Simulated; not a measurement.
# Σ3 (111) boundary in fcc Ag with Mn (substitutional): structure and resistance, part 2 of 2

How much does the Σ3 (111) boundary in fcc Ag with Mn (substitutional) reflect electrons?

unnamed code; plane-wave DFT, PBE, PAW files; relaxation of a bicrystal slab with its lowest layers held; PAW set soft_1 (the session's first sound run).

So far. Step 2 (Relaxing the bicrystal): The largest force component on a free atom ends at 0.026 eV/Å, under the tolerance of 0.03, after 4 steps.

## 3. Transmission across the boundary

Bulk layers of each grain are laid under and over the relaxed boundary, and a lead is named in the middle of each, away from the free faces. The mesh across the current, 24×24, is finer than the density's, because channels open and close sharply across the zone. Energies from -0.1 to 0.1 eV in steps of 0.05 eV are too few for the program's thermal sum, so it prints no conductance; for a metal the transmission near the Fermi level serves, at a fraction of the cost.

This step: plane-wave DFT, PBE, PAW files; ballistic transport by layer matching (Landauer), zero bias; boundary relaxed in a short slab, bulk layers laid on; PAW set soft_1.

System of this step: Σ3 (111) boundary in fcc Ag with Mn (substitutional). The cell holds 38 atoms: 37 Ag and 1 Mn. Cell: a = 5.779 Å, b = 2.889 Å, c = 50.455 Å, α = 90.0°, β = 90.0°, γ = 120.0°. It derives from Ag. Regions: lower grain, 16 atoms (16 Ag); boundary, 10 atoms (9 Ag and 1 Mn); upper grain, 12 atoms (12 Ag). Vacuum lies along c.

The input, input.yaml:

```yaml
crystal:
  lattice:
    - [5.7787594586, 0.0, 0.0]
    - [-1.4446898646, 2.5022762467, 0.0]
    - [0.0, 0.0, 50.4547574985]
  atoms:
    - { symbol: Ag, position: [-1.6666666666, -6.6666666667, 0.0792789461] }
    - { symbol: Ag, position: [-1.1666666666, -6.6666666667, 0.0792789461] }
    - { symbol: Ag, position: [-1.4999999999, -6.0000000001, 0.1260370476] }
    - { symbol: Ag, position: [-0.9999999999, -6.0000000001, 0.1260370476] }
    - { symbol: Ag, position: [-1.3333333333, -5.3333333334, 0.172795149] }
    - { symbol: Ag, position: [-0.8333333333, -5.3333333334, 0.172795149] }
    - { symbol: Ag, position: [-1.1666666666, -4.6666666667, 0.2195532505] }
    - { symbol: Ag, position: [-0.6666666666, -4.6666666667, 0.2195532505] }
    - { symbol: Ag, position: [-1.0, -4.0, 0.2663113519] }
    - { symbol: Ag, position: [-0.5, -4.0, 0.2663113519] }
    - { symbol: Ag, position: [-0.8333333333, -3.3333333333, 0.3130694534] }
    - { symbol: Ag, position: [-0.3333333333, -3.3333333333, 0.3130694534] }
    - { symbol: Ag, position: [-0.6666666666, -2.6666666667, 0.3598275548] }
    - { symbol: Ag, position: [-0.1666666666, -2.6666666667, 0.3598275548] }
    - { symbol: Ag, position: [-0.5, -2.0, 0.4065856563] }
    - { symbol: Ag, position: [0.0, -2.0, 0.4065856563] }
    - { symbol: Ag, position: [0.6666666667, 0.6666666667, 0.4533437577] }
    - { symbol: Ag, position: [0.1666666667, 0.6666666667, 0.4533437577] }
    - { symbol: Ag, position: [0.8377633163, 0.3377633163, 0.5018670173] }
    - { symbol: Ag, position: [0.3296998737, 0.3296998737, 0.5007370209] }
    - { symbol: Mn, position: [-0.0051850579, -0.0051850579, 0.5466085422] }
    - { symbol: Ag, position: [0.4937342934, -0.0062657066, 0.5466977248] }
    - { symbol: Ag, position: [0.8364887192, 0.3364887192, 0.5915426356] }
    - { symbol: Ag, position: [0.3278365979, 0.3278365979, 0.5927546093] }
    - { symbol: Ag, position: [0.6659684871, 0.6659684871, 0.6399346708] }
    - { symbol: Ag, position: [0.1654011183, 0.6654011183, 0.6404102196] }
    - { symbol: Ag, position: [-0.500981864, -2.000981864, 0.6869305466] }
    - { symbol: Ag, position: [-0.000981864, -2.000981864, 0.6869305466] }
    - { symbol: Ag, position: [-0.6676485306, -2.6676485307, 0.7336886481] }
    - { symbol: Ag, position: [-0.1676485306, -2.6676485307, 0.7336886481] }
    - { symbol: Ag, position: [-0.8343151973, -3.3343151973, 0.7804467495] }
    - { symbol: Ag, position: [-0.3343151973, -3.3343151973, 0.7804467495] }
    - { symbol: Ag, position: [-1.000981864, -4.000981864, 0.827204851] }
    - { symbol: Ag, position: [-0.500981864, -4.000981864, 0.827204851] }
    - { symbol: Ag, position: [-1.1676485306, -4.6676485307, 0.8739629524] }
    - { symbol: Ag, position: [-0.6676485306, -4.6676485307, 0.8739629524] }
    - { symbol: Ag, position: [-1.3343151973, -5.3343151974, 0.9207210539] }
    - { symbol: Ag, position: [-0.8343151973, -5.3343151974, 0.9207210539] }
kpoints:
  mp_grid: { grid: [10, 10, 1] }
hamiltonian:
  xc: pbe
  pseudopotentials: { kind: paw, paw: { folder: soft_1 } }
scf:
  occupations: { method: fermi_dirac, width: 0.1 }
output:
  transmission:
    leads: [[10, 12], [28, 30]]
    kmesh: [24, 24]
    e_range: [-0.1, 0.1]
    de: 0.05
  write_potential: true
  write_density: true
  volumetric_format: npy
  elf: true
```

Command:

```console
$ dft run input.yaml --threads 4 --pin off --max-ram 15360MiB --backend cpu --events-out ev --progress --plain --runs-dir out
```

Numbers of over 12 decimals in the logs are rounded to 6 here.

Log:

```text
[...]
Crystal: 38 atoms, lattice volume = 729.578 Å³
Basis set: ecut = 420 eV, 14293 PW (Γ)
Bands: 431, of which v1, the nominal top of the filled ones, is band 359 counted from 1 (358 counted from 0)
Symmetry: 2 space group operations
[...]
k-points: 36 of 100 (time reversal used)
[...]
SCF iter   1: F=—  HF=-284766.261860 eV  |F-HF|=—  |Δ(HF+E_count)|=         —  Δρ=1.35e-1  dr2=6.43e2  ethr=3.10e-3  ⟨swp⟩=4.8  Hψ=46267  notcnv=0  defer=1217
[...]
SCF iter  25: F=-284747.706977 eV  HF=-284747.706977 eV  |F-HF|=1.91e-8  |Δ(HF+E_count)|=   1.11e-8  Δρ=1.22e-6  dr2=2.09e-8  ethr=1.39e-11  ⟨swp⟩=10.5  Hψ=59769  notcnv=0
SCF 1 converged in 25 iterations: F = -284747.706977 eV  dr2 = 2.09e-8
[...]
transmission: 644 of 6422 steps passed
transmission: 1292 of 6422 steps passed
[...]
transmission: 6422 of 6422 steps passed
WARN: The output density's exchange-correlation potential varies sharply where the density is thin. Do not read a vacuum level from v_tot or v_xc, or from such a field of the output density. On a cell that repeats whose density bears no net charge and no dipole along the vacuum's axis use v_es (v_loc + v_h of the components); under efield.dipole_correction with no amplitude use v_es + v_field, which holds any externa [...]
SCF converged after 25 iterations
Free energy (F): -284747.706977 eV
[...]
Internal energy: -284747.174267 eV  (E = F + TS)
E sigma→0 (E₀):  -284747.440622 eV
Entropy (-TS):   -0.532710 eV (-14.019 meV/atom)
Fermi energy:    14.699147 eV
[...]
--- Band table (eV; the first three rows and the last of 36) ---
  k-point 0: bands = [... 355 lower, 13.9438, 14.0772, 14.3359, 14.4468, 14.5256, 14.5472, 14.6220, 14.7496, ... 68 higher]
  k-point 1: bands = [... 355 lower, 14.2213, 14.2826, 14.3327, 14.3991, 14.4963, 14.5768, 14.5989, 14.6782, ... 68 higher]
  k-point 2: bands = [... 355 lower, 14.2409, 14.3032, 14.3415, 14.3889, 14.4945, 14.5583, 14.6519, 14.8667, ... 68 higher]
  k-point 35: bands = [... 355 lower, 15.0484, 15.1027, 15.4145, 15.4769, 15.6299, 15.7595, 16.1189, 16.1783, ... 68 higher]
--- Transmission ---
  basis      : 125 plane waves across, 38 finite elements along
  points     : 169, standing for a mesh of 24 x 24
  energies   : 5 from -0.100000 to 0.100000 eV about the Fermi level, 0.050000 eV apart; the leads are filled to 0.000000 eV, and channels, transmission and decay are at 0.000000 eV
  crystal 0  : Ag2, at the sites [10, 12], period 2.3592 Å, over 21.23 Å; its Hamiltonian steps by up to 9.6 meV
    offset         : up to 0.0000 Å between an atom of the period and one for which it stands
    channels       : 1.623264e0 a spin
    conductance    : none, the energies end too early or step too widely for 300 K: set another output.transmission.e_range or a lower de, or, where they end at an eighth of basis.ecutwfc, a higher one
[...]
channels       : 1.623264e0 a spin
[...]
junction   : crystal 0 to crystal 1, 13.92 to 38.90 Å
    transmission   : 6.816195e-1 a spin
[...]
```

It took 33 min on 4 threads of Arm Neoverse V1, shared host; peak memory 13 GiB; 2.1 h of CPU time.

Numbers from this step:

```yaml
free_energy: -284747.7070 eV
energy_at_zero_smearing: -284747.4406 eV
fermi_energy: 14.70 eV
cell_area: 14.46 Å²
transmission_per_spin_nearest_the_fermi_level: 0.6816
open_channels_per_spin_nearest_the_fermi_level: 1.623
open_channels_per_spin_upper_lead: 1.623
step_of_the_lead_s_potential: 9.6 meV
step_of_the_upper_lead_s_potential: 20.6 meV
```

Per spin. Transmission, zone mean against energy, zero at the Fermi level:

```csv
energy (eV),"transmission, zone mean"
-0.1000,0.689
-0.0500,0.656
0.0000,0.682
0.0500,0.722
0.1000,0.747
```

Per spin. Open channels, zone mean against energy, zero at the Fermi level:

```csv
energy (eV),lead,upper lead
-0.1000,1.60,1.61
-0.0500,1.62,1.62
0.0000,1.62,1.62
0.0500,1.62,1.62
0.1000,1.62,1.62
```

Transmission over k1 and k2. At 0.0000 eV from the Fermi level.

Ten even steps from '_' (0.00) to '@' (1.59):
```
____________________::++======++::______________
****************++++====%%@@@@@@%%====++++******
******************++++++****######****++++++****
++++++******++++++--__**####**********####**__--
++++**************++++++++****++******++****++++
======++++++++++++++========++++++======++++++==
------::::----------::::------------::::::------
..........______________........................
..............__________..............::::::::::
----------====##@@%%..%%@@##====----------------
========++++**%%**--......--**%%**++++==========
========++++**##%%++::......::++%%##**++++======
============++++**%%**--......--**%%**++++======
------------------====##@@%%..%%@@##====--------
..::::::::::..............__________............
..........................______________........
--------::::::------------::::----------::::----
====++++++======++++++========++++++++++++++====
++++++****++******++****++++++++**************++
++--__**####**********####**__--++++++******++++
******++++++****######****++++++****************
********++++====%%@@@@@@%%====++++**************
________________::++======++::__________________
******++++******==**==------==**==******++++****
```
Columns: k1 (b1) from -0.5 to 0.458; rows upwards: k2 (b2) from -0.5 to 0.458.

Open channels over k1 and k2. At 0.0000 eV from the Fermi level.

Ten even steps from '0' (1.00) to '9' (2.00):
```
000000000009999900000000
000000000009999999000000
000000000009999999990000
000000000009999999999900
000000000009999999999999
990000000009999999999999
999900000009999999999999
999999000009999999999999
999999990009999999999999
999999999909999999999999
999999999000009999999999
999999999000000099999999
999999999990000099999999
999999999999990999999999
999999999999990009999999
999999999999990000099999
999999999999990000000999
999999999999990000000009
099999999999990000000000
000999999999990000000000
000009999999990000000000
000000099999990000000000
000000000999990000000000
999999999999999999999999
```
Columns: k1 (b1) from -0.5 to 0.458; rows upwards: k2 (b2) from -0.5 to 0.458.

Valence density in the ca plane at fractional y = 0.000, with atoms of Ag and Mn within 0.2 Å of it. It is the smooth field of the valence electrons, not physical close to the nuclei.

Values in e/Å³, 8 rows by 16 columns, each cell a mean:
```
 0  2  7  0  0  0  0  0  1  8  0  0  0  0  0  1
 1  0  0  0  1  0  1  1  0  0  0  1  0  1  1  0
 0  0  1  0  1  0  0  1  0  1  0  1  0  0  1  0
 0  3 11  0  0  0  0  0  2 11  1  0  0  0  0  2
 0  2  7  0  0  0  0  0  2  8  1  0  0  0  0  1
 1  0  0  0  1  0  1  1  0  0  0  1  0  1  1  0
 0  0  1  0  1  0  0  1  0  1  0  1  0  0  1  0
 0  3 11  0  0  0  0  0  2 12  0  0  0  0  0  2
```
Columns run along c (16.0 Å, from fractional 0.37 to 0.68 of the cell), rows up along a (5.8 Å). Atoms in or near the plane, at fractional coordinates: Ag at (0.41, 0.50), Ag at (0.41, 0.00), Mn at (0.55, 0.99), Ag at (0.55, 0.49).

ELF in the ca plane at fractional y = 0.000, with atoms of Ag and Mn within 0.2 Å of it. It is the smooth field of the valence electrons, not physical close to the nuclei.

Ten even steps from '0' (0.14) to '9' (0.79), each cell a mean:
```
00014785300000000000110158730110000000000014
00002443100000000000011013200100000000000002
21000110000122100012111000001112210001220000
21000000000232100023210111111013310002321000
20000111000122100012100011100012210001220000
00002443100000000000000134420000000000000002
00014785300000000000000357641000000000000014
00014896300000000000000369841000000000000014
00013564200000000000000246531000000000000013
10001232000111000011100023210001100000110001
21000000000232100123200011110012310001321000
21000000000232100123200100011012320001321000
10001232000111000011101000000101110000110001
00013564200000000000010035410110000000000013
00014896300000000000110269840111000000000014
```
Columns run along c (16.0 Å, from fractional 0.37 to 0.68 of the cell), rows up along a (5.8 Å). Atoms in or near the plane, at fractional coordinates: Ag at (0.41, 0.50), Ag at (0.41, 0.00), Mn at (0.55, 0.99), Ag at (0.55, 0.49).

Electrostatic potential energy in the ca plane at fractional y = 0.000, with atoms of Ag and Mn within 0.2 Å of it. With pseudopotentials it is smooth inside the atoms' cores, unlike the true potential.

Ten even steps from '0' (-15 eV) to '9' (18 eV), each cell a mean:
```
99960230389999999999998300007999999999999960
89984102699878999987899720148988889998789984
57998767998645799854589987789974479986457998
36999999998423689742479999999863268984237999
57998667998645799864689986789975479986457998
89984102699878999988899621148988899998789984
99961240389999999999998303206999999999999960
99950461289999999999998216405999999999999950
99972010489989999998998401117999899999899972
68986335899766899876789842368986679997668986
37999889998533789732489998899963258985337999
37999889998533789732489998899963258985337999
68986335899766899865789864579986579997668997
99972010489989999998998500028998899999899972
99950471289999999999998200006999999999999950
```
Columns run along c (16.0 Å, from fractional 0.37 to 0.68 of the cell; values clipped at the 3rd and 97th percentile), rows up along a (5.8 Å). Atoms in or near the plane, at fractional coordinates: Ag at (0.41, 0.50), Ag at (0.41, 0.00), Mn at (0.55, 0.99), Ag at (0.55, 0.49).

Over the solved energies the transmission per spin lies between 0.656 and 0.747, out of 1.62 channels of the lead on average (up to 1.62).

## 4. Specific resistance

This step: plane-wave DFT, PBE, PAW files; ballistic transport by layer matching (Landauer), zero bias; specific resistance of the boundary; PAW set soft_1.

This step gave:

- area resistance: 1.515 fΩ m²
- T over the leads' mean channel count: 0.4322

Averaged over the energies near the Fermi level, 43.2 % of the channels pass, which makes 1.52 fΩ m².

By hand, with T and the leads' channels N averaged over the energies near the Fermi level: RA = A (h/2e²)(1/T − ½[1/N₁ + 1/N₂]) = 14.46×10⁻²⁰ m² × 12 906 Ω × (1/0.6992 − ½[1/1.617 + 1/1.618]) = 1.52 fΩ m².

## 5. Results

```yaml
specific_resistance_of_the_boundary: 1.52 fΩ m²
share_of_channels_that_pass: 0.432
```

What this shows: The boundary has a specific resistance of 1.5 fΩ m². The boundary reflects 57 % of the channels; 1.5 fΩ m² is 15×10⁻¹² Ω·cm². That equals the resistance of 93 nm of bulk Ag at 300 K (measured 1.629 µΩ cm, CRC Handbook of Chemistry and Physics, 84th ed., 2003, Electrical Resistivity of Pure Metals). One Mn in 14.5 Å² of boundary is a high coverage. One starting structure was relaxed; another shift or atom count at the boundary may lie lower. The runs have no spin polarisation, although Mn can order magnetically, which would change the channels.

[Logs are printed without paths, hosts, clocks, repeated set-up lines and the standing remarks that a program may print on its own settings, such as how far it seeks lower states.]

[Hosts, paths, dates, database ids (printed as entryN), source tags and the programs' standing remarks are cut or masked in the printed files.]
